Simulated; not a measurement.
# Cl on Mo(110): change of the work function

How does Cl on the longbridge site change the work function of Mo(110) as the layer fills?

Method: plane-wave DFT, RPBE, built-in PAW, in the first sound run; inputs show where later runs differ.

## 1. Starting point

The cell holds 4 atoms: 4 Mo. Its edges and angles: a = 2.728 Å, b = 2.728 Å, c = 24.682 Å, α = 90.0°, β = 90.0°, γ = 70.5°. Vacuum lies along c.

## 2. The clean slab

The bare slab comes first, as the zero from which every change is counted. The two lowest layers are held at bulk places and the upper ones relax. The dipole correction removes the false field that a one-sided slab makes across the periodic vacuum, so each face gets a flat vacuum level of its own.

input.yaml reads:

```yaml
crystal:
  lattice:
    - [2.2273863607, -1.575, 0.0]
    - [2.2273863607, 1.575, 0.0]
    - [0.0, 0.0, 24.6821590822]
  atoms:
    - { symbol: Mo, position: [0.0, 0.0, 0.3646358477] }
    - { symbol: Mo, position: [0.5, 0.5, 0.4548786159] }
    - { symbol: Mo, position: [0.0, 0.0, 0.5451213841] }
    - { symbol: Mo, position: [0.5, 0.5, 0.6353641523] }
kpoints:
  mp_grid: { grid: [12, 12, 1] }
hamiltonian:
  xc: rpbe
scf:
  occupations: { method: fermi_dirac, width: 0.1 }
  convergence: { dr2_threshold: 1.0e-08 }
efield:
  axis: 3
  dipole_correction: true
  ramp_position: 0.97
  ramp_width: 0.06
relax:
  f_tol: 0.02
  max_steps: 60
  constraints: [{ sites: [0, 1] }]
output:
  write_potential: true
  write_density: true
  volumetric_format: npy
```

Run with:

```sh
> dft run input.yaml --threads 4 --pin off --max-ram 12288MiB --backend cpu --events-out ev --progress --plain --runs-dir out
```

Numbers of over 12 decimals in the logs are rounded to 6 here.

Log:

```text
Engine: dft, aarch64-unknown-linux-gnu
Pseudopotentials: kind: paw
Pseudopotential: Mo, paw, valence charge 14, recommended cutoff 420 eV (normal), Mo.paw
Functional definition: RPBE
  parameter kappa = 0.804
  parameter beta = 0.066725
  exchange = rpbe_x(kappa = kappa, mu = beta*pi^2/3)
  correlation = pbe_c(beta = beta)
Crystal: 4 atoms, lattice volume = 173.177 Å³
Basis set: ecut = 420 eV, 3445 PW (Γ), exchange–correlation on 40×40×360 points (8 copies of the dense FFT grid, shifted against one another)
Bands: 34, of which v1, the nominal top of the filled ones, is band 28 counted from 1 (27 counted from 0)
Symmetry: 4 space group operations
k-points: 43 of 144
Non-local potential: Mo, projectors of the file, l = 0: 3, l = 1: 2, l = 2: 2, l = 3: 1
PAW form: soft (Blöchl's): semilocal exchange-correlation on the pseudo side does not see the compensation charge
PAW frozen core: Mo, regenerated for the run's functional, and the local potential with it (the file was generated under x = pbe(κ = 0.804, μ = 0.219515), c = pbe(β = 0.066725))
PAW one-centre angular grid: Mo, 590 points (default); XC on 64 Gauss nodes
Initial density: superposition of atomic densities (neutral atoms: chi_scale 0, normalization atom), corrected by the library's trained network
Initial wavefunctions: pseudopotential atomic-orbital guess
Functional: x = rpbe, c = pbe(β = 0.066725)
SCF iter   1: F=—  HF=-19849.840492 eV  |F-HF|=—  |Δ(HF+E_count)|=         —  Δρ=3.77e-3  dr2=1.76e-1  ethr=1.77e-3  p=-0.000 e·Å  D=-4.77e-14 V/Å  ΔV_dip=0.00 eV  dr2_dipole=1.38e-6  V_vac-E_F(+/−)=4.78/4.78 eV  ⟨swp⟩=8.9  Hψ=15695  notcnv=0  defer=4
efield: sawtooth ramp at fractional position 0.9700 (set: `efield.ramp_position`, or a place that a band, a saddle search or an elastic batch's reference lends), width 0.0600; the density the first Hamiltonian is built on has a dipole p = -0.000 e·Å; the dipole correction subtracts the counter field D = -4.77e-14 V/Å, which shifts the + side's vacuum level by +0.00 eV against the − side's; the planar-averaged density in the ramp window peaks in size at 1.4e-5 e/Å³
automatic band count: the SCF goes on with 40 bands, as 34 were too few: the levels above may hold too much charge
preconditioner: auto → LDOS  [metal: Δε(μ)=0.035 eV  Ē_g=5.172 eV  σ=0.100 eV  W_gap=0.09  n_scr=16 (ndim 8)  ℏωp=13.8 eV  f_vac=0.563  D(μ)=3.62/eV (n_scr^D=14)  β→1.0]
SCF iter   2: F=—  HF=-19849.834993 eV  |F-HF|=—  |Δ(HF+E_count)|=   5.50e-3  Δρ=1.88e-3  dr2=1.84e-2  ethr=3.15e-4  p=0.000 e·Å  D=6.99e-6 V/Å  ΔV_dip=-0.00 eV  dr2_dipole=1.16e-6  V_vac-E_F(+/−)=4.56/4.56 eV  ⟨swp⟩=2.1  Hψ=2680  notcnv=0  defer=23
SCF iter   3: F=—  HF=-19849.833052 eV  |F-HF|=—  |Δ(HF+E_count)|=   1.94e-3  Δρ=5.85e-4  dr2=2.06e-3  ethr=3.28e-5  p=0.000 e·Å  D=4.35e-6 V/Å  ΔV_dip=-0.00 eV  dr2_dipole=1.36e-7  V_vac-E_F(+/−)=4.58/4.58 eV  ⟨swp⟩=2.5  Hψ=3000  notcnv=0  defer=23
SCF iter   4: F=—  HF=-19849.832719 eV  |F-HF|=—  |Δ(HF+E_count)|=   3.33e-4  Δρ=1.48e-4  dr2=1.03e-4  ethr=3.69e-6  p=0.000 e·Å  D=1.82e-6 V/Å  ΔV_dip=-0.00 eV  dr2_dipole=3.37e-8  V_vac-E_F(+/−)=4.57/4.57 eV  ⟨swp⟩=2.2  Hψ=2366  notcnv=0  defer=23
SCF iter   5: F=—  HF=-19849.832757 eV  |F-HF|=—  |Δ(HF+E_count)|=   3.73e-5  Δρ=5.09e-5  dr2=1.41e-5  ethr=1.83e-7  p=-0.000 e·Å  D=-2.19e-7 V/Å  ΔV_dip=0.00 eV  dr2_dipole=1.18e-10  V_vac-E_F(+/−)=4.55/4.55 eV  ⟨swp⟩=2.6  Hψ=2531  notcnv=0  defer=23
SCF iter   6: F=—  HF=-19849.832767 eV  |F-HF|=—  |Δ(HF+E_count)|=   1.07e-5  Δρ=1.95e-5  dr2=2.14e-6  ethr=2.52e-8  p=-0.000 e·Å  D=-3.99e-7 V/Å  ΔV_dip=0.00 eV  dr2_dipole=1.81e-10  V_vac-E_F(+/−)=4.55/4.55 eV  ⟨swp⟩=2.0  Hψ=2249  notcnv=0  defer=23
SCF iter   7: F=—  HF=-19849.832837 eV  |F-HF|=—  |Δ(HF+E_count)|=   6.99e-5  Δρ=6.62e-6  dr2=1.54e-7  ethr=3.83e-9  p=-0.000 e·Å  D=-2.55e-7 V/Å  ΔV_dip=0.00 eV  dr2_dipole=1.22e-10  V_vac-E_F(+/−)=4.55/4.55 eV  ⟨swp⟩=2.1  Hψ=2224  notcnv=0  defer=23
SCF iter   8: F=—  HF=-19849.832838 eV  |F-HF|=—  |Δ(HF+E_count)|=   1.88e-7  Δρ=2.21e-6  dr2=1.58e-8  ethr=2.74e-10  p=-0.000 e·Å  D=-2.46e-8 V/Å  ΔV_dip=0.00 eV  dr2_dipole=8.30e-13  V_vac-E_F(+/−)=4.54/4.54 eV  ⟨swp⟩=2.7  Hψ=2947  notcnv=0  defer=23
SCF iter   9: F=-19849.832838 eV  HF=-19849.832838 eV  |F-HF|=2.70e-9  |Δ(HF+E_count)|=   1.26e-8  Δρ=6.18e-7  dr2=6.65e-10  ethr=1.79e-11  p=-0.000 e·Å  D=-1.75e-8 V/Å  ΔV_dip=0.00 eV  dr2_dipole=5.11e-13  V_vac-E_F(+/−)=4.54/4.54 eV  ⟨swp⟩=9.8  Hψ=10594  notcnv=0
SCF 1 converged in 9 iterations: F = -19849.832838 eV  dr2 = 6.65e-10
  greatest PAW one-centre occupation: 0.998 electrons in one spin orbital (limit 2), on the Mo atom at site 3 (counted from 0), in its partial waves of l = 0
relax step   1: F+E_penalty+E_count = -19849.83283757 eV  Δ(F+E_penalty+E_count) = +0.000e0 eV  max|allowed force component| = 6.162e-1 eV/Å  Δτ_max = 0.0000 Å  (9 SCF iters, accepted)
Bands: 40, of which v1, the nominal top of the filled ones, is band 28 counted from 1 (27 counted from 0)
Initial density: handed on by an earlier stage of this run
Initial wavefunctions: those handed on with the density
iter 1 solved again at ethr=4.86e-4 eV; its pass at ethr=3.10e-3 eV (dr2=2.72e-1 eV) is discarded
SCF iter   1: F=—  HF=-19849.844412 eV  |F-HF|=—  |Δ(HF+E_count)|=         —  Δρ=6.73e-3  dr2=2.91e-1  ethr=4.86e-4  p=-0.000 e·Å  D=-1.36e-7 V/Å  ΔV_dip=0.00 eV  dr2_dipole=3.53e-2  V_vac-E_F(+/−)=4.56/4.56 eV  ⟨swp⟩=1.3  Hψ=6068  notcnv=0  defer=26
efield: sawtooth ramp at fractional position 0.9700 (set: `efield.ramp_position`, or a place that a band, a saddle search or an elastic batch's reference lends), width 0.0600; the density the first Hamiltonian is built on has a dipole p = -0.000 e·Å; the dipole correction subtracts the counter field D = -1.36e-7 V/Å, which shifts the + side's vacuum level by +0.00 eV against the − side's; the planar-averaged density in the ramp window peaks in size at 5.3e-6 e/Å³
preconditioner: auto → LDOS  [metal: Δε(μ)=0.010 eV  Ē_g=5.200 eV  σ=0.100 eV  W_gap=0.03  n_scr=16 (ndim 8)  ℏωp=13.8 eV  f_vac=0.566  D(μ)=3.58/eV (n_scr^D=14)  β→1.0]
SCF iter   2: F=—  HF=-19849.835282 eV  |F-HF|=—  |Δ(HF+E_count)|=   9.13e-3  Δρ=3.14e-3  dr2=6.02e-2  ethr=4.86e-4  p=0.005 e·Å  D=5.51e-3 V/Å  ΔV_dip=-0.14 eV  dr2_dipole=5.74e-5  V_vac-E_F(+/−)=4.39/4.53 eV  ⟨swp⟩=2.0  Hψ=2678  notcnv=0  defer=26
SCF iter   3: F=—  HF=-19849.830368 eV  |F-HF|=—  |Δ(HF+E_count)|=   4.91e-3  Δρ=1.42e-3  dr2=1.23e-2  ethr=1.07e-4  p=0.004 e·Å  D=4.34e-3 V/Å  ΔV_dip=-0.11 eV  dr2_dipole=3.03e-7  V_vac-E_F(+/−)=4.43/4.54 eV  ⟨swp⟩=2.8  Hψ=3418  notcnv=0  defer=26
[...]
SCF iter   3: F=—  HF=-19849.849061 eV  |F-HF|=—  |Δ(HF+E_count)|=   1.25e-3  Δρ=6.89e-4  dr2=2.83e-3  ethr=2.43e-5  p=0.005 e·Å  D=4.83e-3 V/Å  ΔV_dip=-0.12 eV  dr2_dipole=3.78e-7  V_vac-E_F(+/−)=4.42/4.53 eV  ⟨swp⟩=2.7  Hψ=3129  notcnv=0  defer=26
SCF iter   4: F=—  HF=-19849.848520 eV  |F-HF|=—  |Δ(HF+E_count)|=   5.41e-4  Δρ=1.36e-4  dr2=7.65e-5  ethr=5.05e-6  p=0.004 e·Å  D=4.45e-3 V/Å  ΔV_dip=-0.11 eV  dr2_dipole=1.19e-6  V_vac-E_F(+/−)=4.43/4.54 eV  ⟨swp⟩=2.3  Hψ=2407  notcnv=0  defer=26
SCF iter   5: F=—  HF=-19849.848533 eV  |F-HF|=—  |Δ(HF+E_count)|=   1.28e-5  Δρ=3.85e-5  dr2=7.26e-6  ethr=1.37e-7  p=0.004 e·Å  D=4.16e-3 V/Å  ΔV_dip=-0.10 eV  dr2_dipole=3.05e-7  V_vac-E_F(+/−)=4.44/4.54 eV  ⟨swp⟩=2.4  Hψ=2676  notcnv=0  defer=26
SCF iter   6: F=—  HF=-19849.848605 eV  |F-HF|=—  |Δ(HF+E_count)|=   7.18e-5  Δρ=1.44e-5  dr2=1.33e-6  ethr=1.30e-8  p=0.004 e·Å  D=3.93e-3 V/Å  ΔV_dip=-0.10 eV  dr2_dipole=1.43e-7  V_vac-E_F(+/−)=4.44/4.54 eV  ⟨swp⟩=2.1  Hψ=2372  notcnv=0  defer=26
SCF iter   7: F=—  HF=-19849.848605 eV  |F-HF|=—  |Δ(HF+E_count)|=   5.74e-9  Δρ=6.11e-6  dr2=1.02e-7  ethr=2.37e-9  p=0.004 e·Å  D=3.82e-3 V/Å  ΔV_dip=-0.09 eV  dr2_dipole=5.54e-10  V_vac-E_F(+/−)=4.45/4.54 eV  ⟨swp⟩=2.2  Hψ=2414  notcnv=0  defer=26
SCF iter   8: F=—  HF=-19849.848605 eV  |F-HF|=—  |Δ(HF+E_count)|=   4.61e-8  Δρ=2.43e-6  dr2=2.18e-8  ethr=1.82e-10  p=0.004 e·Å  D=3.80e-3 V/Å  ΔV_dip=-0.09 eV  dr2_dipole=6.54e-10  V_vac-E_F(+/−)=4.45/4.54 eV  ⟨swp⟩=3.5  Hψ=3476  notcnv=0  defer=26
SCF iter   9: F=-19849.848605 eV  HF=-19849.848605 eV  |F-HF|=2.70e-9  |Δ(HF+E_count)|=   2.30e-8  Δρ=9.08e-7  dr2=2.66e-9  ethr=1.79e-11  p=0.004 e·Å  D=3.79e-3 V/Å  ΔV_dip=-0.09 eV  dr2_dipole=7.26e-11  V_vac-E_F(+/−)=4.45/4.54 eV  ⟨swp⟩=10.0  Hψ=10637  notcnv=0
SCF 3 converged in 9 iterations: F = -19849.848605 eV  dr2 = 2.66e-9
relax step   3: F+E_penalty+E_count = -19849.84860507 eV  Δ(F+E_penalty+E_count) = -1.577e-2 eV  max|allowed force component| = 1.065e-1 eV/Å  Δτ_max = 0.0403 Å  (9 SCF iters, accepted)
SCF iter   1: F=—  HF=-19849.849615 eV  |F-HF|=—  |Δ(HF+E_count)|=         —  Δρ=1.04e-3  dr2=6.29e-3  ethr=2.06e-4  p=0.004 e·Å  D=3.79e-3 V/Å  ΔV_dip=-0.09 eV  dr2_dipole=5.05e-4  V_vac-E_F(+/−)=4.45/4.54 eV  ⟨swp⟩=2.3  Hψ=2918  notcnv=0  defer=26
efield: sawtooth ramp at fractional position 0.9700 (set: `efield.ramp_position`, or a place that a band, a saddle search or an elastic batch's reference lends), width 0.0600; the density the first Hamiltonian is built on has a dipole p = 0.004 e·Å; the dipole correction subtracts the counter field D = 3.79e-3 V/Å, which shifts the + side's vacuum level by -0.09 eV against the − side's; the planar-averaged density in the ramp window peaks in size at 4.2e-6 e/Å³
preconditioner: auto → LDOS  [metal: Δε(μ)=0.022 eV  Ē_g=5.168 eV  σ=0.100 eV  W_gap=0.05  n_scr=16 (ndim 8)  ℏωp=13.8 eV  f_vac=0.565  D(μ)=3.48/eV (n_scr^D=14)  β→1.0]
SCF iter   2: F=—  HF=-19849.849415 eV  |F-HF|=—  |Δ(HF+E_count)|=   2.00e-4  Δρ=4.17e-4  dr2=1.34e-3  ethr=1.12e-5  p=0.003 e·Å  D=3.25e-3 V/Å  ΔV_dip=-0.08 eV  dr2_dipole=9.71e-5  V_vac-E_F(+/−)=4.46/4.54 eV  ⟨swp⟩=2.0  Hψ=2378  notcnv=0  defer=26
SCF iter   3: F=—  HF=-19849.849342 eV  |F-HF|=—  |Δ(HF+E_count)|=   7.26e-5  Δρ=1.74e-4  dr2=1.73e-4  ethr=2.38e-6  p=0.003 e·Å  D=3.22e-3 V/Å  ΔV_dip=-0.08 eV  dr2_dipole=6.92e-6  V_vac-E_F(+/−)=4.46/4.54 eV  ⟨swp⟩=2.0  Hψ=2248  notcnv=0  defer=26
SCF iter   4: F=—  HF=-19849.849316 eV  |F-HF|=—  |Δ(HF+E_count)|=   2.61e-5  Δρ=4.73e-5  dr2=1.07e-5  ethr=3.09e-7  p=0.003 e·Å  D=3.13e-3 V/Å  ΔV_dip=-0.08 eV  dr2_dipole=1.77e-7  V_vac-E_F(+/−)=4.46/4.54 eV  ⟨swp⟩=3.4  Hψ=3168  notcnv=0  defer=26
SCF iter   5: F=—  HF=-19849.849327 eV  |F-HF|=—  |Δ(HF+E_count)|=   1.13e-5  Δρ=1.48e-5  dr2=4.78e-7  ethr=1.90e-8  p=0.003 e·Å  D=3.10e-3 V/Å  ΔV_dip=-0.08 eV  dr2_dipole=6.23e-9  V_vac-E_F(+/−)=4.46/4.54 eV  ⟨swp⟩=2.3  Hψ=2486  notcnv=0  defer=26
SCF iter   6: F=—  HF=-19849.849403 eV  |F-HF|=—  |Δ(HF+E_count)|=   7.56e-5  Δρ=6.60e-6  dr2=9.26e-8  ethr=8.53e-10  p=0.003 e·Å  D=3.09e-3 V/Å  ΔV_dip=-0.08 eV  dr2_dipole=4.13e-11  V_vac-E_F(+/−)=4.46/4.54 eV  ⟨swp⟩=2.5  Hψ=2784  notcnv=0  defer=26
SCF iter   7: F=—  HF=-19849.849403 eV  |F-HF|=—  |Δ(HF+E_count)|=   1.50e-7  Δρ=3.27e-6  dr2=3.59e-8  ethr=1.65e-10  p=0.003 e·Å  D=3.07e-3 V/Å  ΔV_dip=-0.08 eV  dr2_dipole=3.67e-9  V_vac-E_F(+/−)=4.46/4.54 eV  ⟨swp⟩=2.5  Hψ=2784  notcnv=0  defer=26
SCF iter   8: F=-19849.849403 eV  HF=-19849.849403 eV  |F-HF|=2.55e-10  |Δ(HF+E_count)|=   1.74e-8  Δρ=6.27e-7  dr2=2.31e-9  ethr=1.79e-11  p=0.003 e·Å  D=3.07e-3 V/Å  ΔV_dip=-0.08 eV  dr2_dipole=4.15e-10  V_vac-E_F(+/−)=4.46/4.54 eV  ⟨swp⟩=7.9  Hψ=11498  notcnv=0
SCF 4 converged in 8 iterations: F = -19849.849403 eV  dr2 = 2.31e-9
relax step   4: F+E_penalty+E_count = -19849.84940310 eV  Δ(F+E_penalty+E_count) = -7.980e-4 eV  max|allowed force component| = 1.562e-3 eV/Å  Δτ_max = 0.0166 Å  (8 SCF iters, accepted)
NSCF: frozen V_eff on 43 k-points
the band table was solved once a step of the walk had ended and its energy, with any forces and stress, was formed, with the checks that follow a solve (8205 applications of the Hamiltonian). They found nothing against the state; the energy, forces and stress were not computed again (output.eigenvalues in the input reference)
SCF converged after 8 iterations
Free energy (F): -19849.849403 eV
Harris-Foulkes:  -19849.849403 eV  (|F-HF|=2.55e-10)
Internal energy: -19849.731968 eV  (E = F + TS)
E sigma→0 (E₀):  -19849.790686 eV
Entropy (-TS):   -0.117435 eV (-29.359 meV/atom)
Fermi energy:    4.872254 eV
Dipole field:    D = 0.003101 V/Å  (p = 0.002967 e·Å, saw-weighted, corrected)
Work function:   Φ+ = 4.4608 eV   Φ− = 4.5373 eV
Levels:          The Fermi level and band energies are counted from a zero that moves with the ramp; work functions are not
--- Per-component energies (eV) ---
  E_band       = -1122.117802
  E_kinetic    = 1757.903953
  E_local      = -72623.845572  (includes V_loc(G=0)·N_el)
  E_nonlocal   = 569.140324
  E_hartree    = 35329.297378
  E_xc         = -731.252105
  E_vxc        = -910.996791  (∫ρ·V_xc dr)
  E_paw        = -12832.382631  (= ΣΔE_a)
  E_vpaw       = -572.917007  (= ΣTr[D̂ρ^β])
  E_aug_tail   = 0.000184  (compensation charges beyond the density's cutoff)
  E_efield     = 0.000005  (sawtooth field / dipole correction)
  E_vefield    = -0.001000  (∫n·V_field dr)
  E_ewald      = 28681.770827
  E_core_change = -0.364330  (= ΣΔE_core)
  E_smearing   = -0.117435  (= −TS)
  E_closure    = 0.000000  (closes the sum)
  Σ components = -19849.849403   (vs F -19849.849403, Δ=0.00e0)
--- Forces (eV/Å), atoms counted from 1 ---
  atom   1  Mo     0.00000000     0.00000000     0.36594998
  atom   2  Mo     0.00000000    -0.00000000    -0.36428092
  atom   3  Mo     0.00000000    -0.00000000    -0.00156215
  atom   4  Mo     0.00000000    -0.00000000    -0.00012534
  max |Σ_I F_I| component: 1.84e-5 eV/Å
--- Band table (eV; the first three rows and the last of 43) ---
  k-point 0: bands = [... 24 lower, 3.3782, 3.4568, 3.6534, 3.9589, 4.9818, 5.2335, 5.9484, 6.0504, ... 8 higher]
  k-point 1: bands = [... 24 lower, 3.2442, 3.3489, 3.6786, 4.1262, 4.6862, 5.2895, 5.5826, 5.9120, ... 8 higher]
  k-point 2: bands = [... 24 lower, 3.0883, 3.1958, 3.8198, 4.0765, 4.5591, 4.8293, 5.7983, 5.8384, ... 8 higher]
  k-point 42: bands = [... 24 lower, 3.3753, 5.3627, 5.4125, 5.6695, 5.8216, 6.3020, 7.5350, 7.7515, ... 8 higher]
--- Relaxed structure (4 steps of the walk, 3 accepted, 0 SCFs on fresh bases) ---
  F+E_penalty+E_count = -19849.84940310 eV   max|allowed force component| = 1.562e-3 eV/Å
  atoms:
    - { symbol: Mo, position: [0.0, 0.0, 0.364636] }
    - { symbol: Mo, position: [0.500000, 0.500000, 0.454879] }
    - { symbol: Mo, position: [-7.439989150211723e-19, 7.439989150211723e-19, 0.546832] }
    - { symbol: Mo, position: [0.500000, 0.500000, 0.634596] }
```

The job ended after 28 s (4 threads of Arm Neoverse V1, shared host; peak memory 0.62 GiB; 1.8 min of CPU time).

The steps of the relaxation:

```csv
step,energy less that of the first step (eV),largest force component (eV/Å)
1,0.0000,0.6162
2,0.0048,0.7025
3,-0.0158,0.1065
4,-0.0166,0.0016
```

Relaxation step 2 was tried and not accepted.

The run keeps the 4 symmetry operations that it works with, so distortions that break them were not tested.

The atoms that moved most (Å):

```csv
atom,dx,dy,dz,length
Mo3,0.000,0.000,0.042,0.042
Mo4,0.000,0.000,-0.019,0.019
```

Final coordinates:

```xyz
4
Lattice="2.2274 -1.5750 0.0000 2.2274 1.5750 0.0000 0.0000 0.0000 24.6822" Properties=species:S:1:pos:R:3
Mo    0.0000    0.0000    9.0000
Mo    2.2274    0.0000   11.2274
Mo    0.0000    0.0000   13.4970
Mo    2.2274    0.0000   15.6632
```

Numbers from this step:

- energy at zero smearing: -19849.7907 eV
- work function, upper face: 4.461 eV
- work function, lower face: 4.537 eV
- dipole along the normal: 0.002967 e·Å
- step between the vacuum levels: -0.07653 eV

Running mean over 2.227 Å of the planar mean; the ramp of the sawtooth is left out. The electron's electrostatic potential energy less the Fermi level by z:

```csv
z (Å),electron's electrostatic potential energy less the Fermi level (eV)
3.5,4.54
4.0,4.54
4.5,4.53
5.0,4.52
5.5,4.49
6.0,4.39
6.5,4.07
7.0,3.06
7.5,-0.260
8.0,-6.08
8.5,-10.9
9.0,-12.5
9.5,-12.7
10.0,-12.8
10.5,-12.9
11.0,-12.9
11.5,-12.9
12.0,-12.6
12.5,-12.5
13.0,-12.8
13.5,-13.0
14.0,-13.3
14.5,-13.5
15.0,-13.3
15.5,-12.8
16.0,-11.8
16.5,-7.99
17.0,-2.04
17.5,2.25
18.0,3.79
18.5,4.25
19.0,4.39
19.5,4.44
20.0,4.45
20.5,4.46
21.0,4.46
21.5,4.46
```

The relaxation took 4 steps and lowered the energy by 0.017 eV; the largest force on the free atoms ends at 0.0016 eV/Å.

The work function of the upper face is 4.46 eV.

(Continued in part 2 of 5.)

[Logs are printed without paths, hosts, clocks, repeated set-up lines and the standing remarks that a program may print on its own settings, such as how far it seeks lower states.]

[Hosts, paths, dates, database ids (printed as entryN), source tags and the programs' standing remarks are cut or masked in the printed files.]

[Maps of the electrostatic potential energy from the program leave out the sawtooth potential of an applied field or a dipole correction, so their vacuum need not be flat; planar profiles and work functions include it.]
